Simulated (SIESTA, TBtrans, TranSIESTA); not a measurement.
# 3 layers of NaCl(001) between Na(100) leads: electron transport, part 5 of 5

How does 3 layers of NaCl(001) between Na(100) leads carry current as the voltage rises? The current runs along the third cell vector; the first and last atoms are layers of the leads.

SIESTA 5.4.2, TranSIESTA 5.4.2 and TBtrans 5.4.2; LDA, numerical atomic orbitals (SZP), PseudoDojo norm-conserving files converted to PSML; Green functions with half-infinite leads (the session's first sound run).

So far, transmission at the Fermi level: step 4 (transmission at zero bias) 0.0106; step 6 (bias 0.2 V) 0.0106; step 8 (bias 0.4 V) 0.0105; step 10 (bias 0.6 V) 0.0105; step 12 (bias 0.8 V) 0.0103.

### Step 14. The series together

The runs compared:

```tsv
bias (V)	excess charge of the open region (e)
0.2	-0.00371
0.4	-0.00304
0.6	-0.00339
0.8	-0.00366
1	-0.0038
```

The runs together. Potential energy less that at 0 V against z:

```tsv
z (Å)	0.2 (eV)	0.4 (eV)	0.6 (eV)	0.8 (eV)	1 (eV)
0	0.100	0.200	0.3	0.400	0.500
2	0.100	0.201	0.300	0.400	0.500
4	0.100	0.202	0.300	0.400	0.499
6	0.0996	0.203	0.299	0.399	0.499
8	0.0996	0.203	0.301	0.402	0.502
10	0.0984	0.197	0.295	0.395	0.492
12	0.102	0.205	0.305	0.407	0.508
14	0.0720	0.143	0.216	0.292	0.366
16	0.0264	0.0506	0.0824	0.115	0.147
18	-0.0177	-0.0379	-0.0492	-0.0609	-0.0717
20	-0.0667	-0.136	-0.197	-0.259	-0.321
22	-0.100	-0.203	-0.301	-0.401	-0.501
24	-0.0989	-0.199	-0.296	-0.396	-0.494
26	-0.102	-0.201	-0.300	-0.402	-0.502
28	-0.101	-0.199	-0.298	-0.399	-0.498
30	-0.103	-0.200	-0.301	-0.404	-0.505
32	-0.102	-0.201	-0.301	-0.403	-0.504
34	-0.101	-0.201	-0.301	-0.402	-0.503
36	-0.101	-0.201	-0.302	-0.402	-0.503
```

### Step 15. Transmission and current under bias, bias 1 V

This step: LDA, numerical atomic orbitals (SZP), PseudoDojo norm-conserving files converted to PSML; open system by non-equilibrium Green functions (TBtrans 5.4.2).

File TBT.fdf:

```
TS.Voltage 1.0 eV
%block TBT.k
  12 0 0 0.0
  0 12 0 0.0
  0 0 1 0.0
%endblock TBT.k
%block TBT.Contour.line
  from -1.02 eV to 1.02 eV
  delta 0.04 eV
  method mid-rule
%endblock TBT.Contour.line
TBT.T.Bulk true
TBT.DOS.Gf true
TBT.T.Eig 0
TBT.Elecs.Eta 0.0001 eV
%include DEV.fdf
```

Launch:

```sh
$ OMP_NUM_THREADS=1 mpirun -n 4 tbtrans TBT.fdf > main.tbt1.out
```

What it wrote:

```text
[set-up: chosen lines alone; mixer, timer, moment and ruler lines and repeats of a warning are left out throughout]
                           *  WELCOME TO TBtrans  *
reinit: Reading from file TBT.fdf
reinit: System Label: DEV
tbt: Number of transport k-points = 74
tbt: Electronic temperature (reference)             =  300.0000 K
tbt: Voltage                                        =    1.0000 Volts
tbt:           >> Electrodes <<
tbt: >> Left
tbt:   Chemical shift                               =    0.500000 eV
tbt:   Electronic temperature                       =  300.000000 K
[...]
tbt:   Electronic temperature                       =  300.000000 K
tbt:   Electrode self-energy imaginary Eta          =  0.1000E-03 eV
ts:              >> TBtrans contour <<
 Left principal cell is perfect!
 Right principal cell is perfect!
Region (11): [A]-device
  [ 5 -- 15 ]
  [ 1 -- 4 ]
  [ 5 -- 8 ]
  [ 16 -- 19 ]
  [ 12 -- 15 ]
Region (3): [TRI] device region
tbt: [memory] sum of electrode and sparse: 1.266 MB
tbt: Estimated file size of DEV.TBT.nc: 2.280 MB
[...]
Currents (ensure entire Fermi function window):
Left -> Right, V [V] / I [A]:  1.00000     V / 0.489216E-06 A
Left -> Right, V [V] / P [W]:  1.00000     V / -.157130E-06 W
```

Wall time 7 s (4 MPI ranks of Arm Neoverse V1, shared host); peak memory 0.19 GiB.

One spin; bias 1 V. The transmission by energy, zero at the mean Fermi level:

energy (eV), transmission and a bar:
```
   -1.000     0.0013 
   -0.920     0.0015 
   -0.800     0.0019 
   -0.720     0.0022 
   -0.600     0.0028 #
   -0.520     0.0033 #
   -0.440     0.0039 #
   -0.320     0.0050 #
   -0.240     0.0059 ##
   -0.160     0.0071 ##
   -0.040     0.0093 ###
    0.000     0.0102 ####
    0.040     0.0111 ####
    0.160     0.0147 #####
    0.240     0.0177 #######
    0.320     0.0212 ########
    0.440     0.0277 ##########
    0.520     0.0328 #############
    0.600     0.0386 ###############
    0.720     0.0485 ###################
    0.800     0.0559 ######################
    0.920     0.0680 ###########################
    1.000     0.0768 ##############################
```

The current is 0.978 μA for both spins, so I/V is 0.0126 G0. TBtrans prints one spin, half of that. By hand: Landauer's sum over the window from -0.5 to 0.5 eV: T at five even points is 0.00342, 0.00580, 0.0102, 0.0181, 0.0315, Simpson's rule gives a mean of 0.0126, and I ≈ 77.48 µS × 0.0126 × 1 V = 0.974 μA, with sharp Fermi edges.

### Step 16. Comparing the runs

Results by setting:

```tsv
bias (V)	current (A, both spins)
0.2	1.68e-7
0.4	3.42e-7
0.6	5.31e-7
0.8	7.42e-7
1	9.78e-7
```

The runs together. Table of transmission by energy, zero at the mean Fermi level:

```tsv
energy (eV)	0.2	0.4	0.6	0.8	1
-1.000	0.00137	0.00136	0.00135	0.00134	0.00132
-0.920	0.00158	0.00157	0.00156	0.00155	0.00152
-0.840	0.00182	0.00182	0.00181	0.00179	0.00176
-0.760	0.00212	0.00211	0.00210	0.00208	0.00205
-0.680	0.00247	0.00246	0.00244	0.00242	0.00239
-0.600	0.00289	0.00287	0.00286	0.00283	0.00279
-0.520	0.00339	0.00337	0.00335	0.00332	0.00328
-0.440	0.00400	0.00397	0.00395	0.00391	0.00386
-0.360	0.00474	0.00471	0.00468	0.00463	0.00457
-0.280	0.00563	0.00559	0.00556	0.00550	0.00543
-0.200	0.00673	0.00668	0.00663	0.00656	0.00647
-0.120	0.00806	0.00800	0.00794	0.00785	0.00773
-0.040	0.00970	0.00961	0.00953	0.00941	0.00927
0.000	0.0106	0.0105	0.0105	0.0103	0.0102
0.040	0.0117	0.0116	0.0115	0.0113	0.0111
0.120	0.0141	0.0140	0.0138	0.0136	0.0134
0.200	0.0171	0.0169	0.0167	0.0164	0.0161
0.280	0.0206	0.0204	0.0201	0.0198	0.0194
0.360	0.0248	0.0245	0.0242	0.0238	0.0232
0.440	0.0297	0.0294	0.0290	0.0284	0.0277
0.520	0.0354	0.0350	0.0345	0.0337	0.0328
0.600	0.0419	0.0414	0.0407	0.0398	0.0386
0.680	0.0491	0.0485	0.0476	0.0465	0.0451
0.760	0.0570	0.0564	0.0552	0.0539	0.0521
0.840	0.0655	0.0648	0.0635	0.0619	0.0598
0.920	0.0747	0.0738	0.0723	0.0704	0.0680
1.000	0.0844	0.0835	0.0817	0.0795	0.0768
```

### Step 17. The I-V curve

This step: LDA, numerical atomic orbitals (SZP), PseudoDojo norm-conserving files converted to PSML; open system by non-equilibrium Green functions (SIESTA post-processed).

The currents of all voltages are gathered, beside the estimate that a fixed zero-bias T(E) would give.

Table of current through one cell, both spins by bias:

```tsv
bias (V)	self-consistent (μA)	from the zero-bias transmission (μA)
0.000	0	0
0.200	0.168	0.168
0.400	0.342	0.345
0.600	0.531	0.542
0.800	0.742	0.769
1.000	0.978	1.04
```

### Step 18. Summary of results

```yaml
conductance_first_run: 0.0107 G₀
current_at_1_v_first_run: 0.978 μA
```

In words: The junction conducts 0.0107 G0 at zero bias and carries 0.978 μA at 1 V. The junction passes 0.87 % of what the lead's channels allow. At 1 V the self-consistent current is 0.94 times what the zero-bias transmission gives. At 1 V, 100 % of the bias drops between the leads' faces. The geometry stands as built, unrelaxed. The transverse mesh and the energy step were not refined, so the conductance is not shown to be converged. TranSIESTA warns that the electrodes have fewer than the 20 k-points along the current that it recommends. The barrier is strained to the lead's lattice, with one termination and registry; semilocal functionals give it too small a gap.

[Logs are printed without paths, hosts, clocks, repeated set-up lines and the standing remarks that a program may print on its own settings, such as how far it seeks lower states.]

[Hosts, paths, dates, database ids (printed as entryN), source tags and the programs' standing remarks are cut or masked in the printed files.]

[The hand estimate by Mott's formula is printed only where it lies within 25 % of the full integral.]
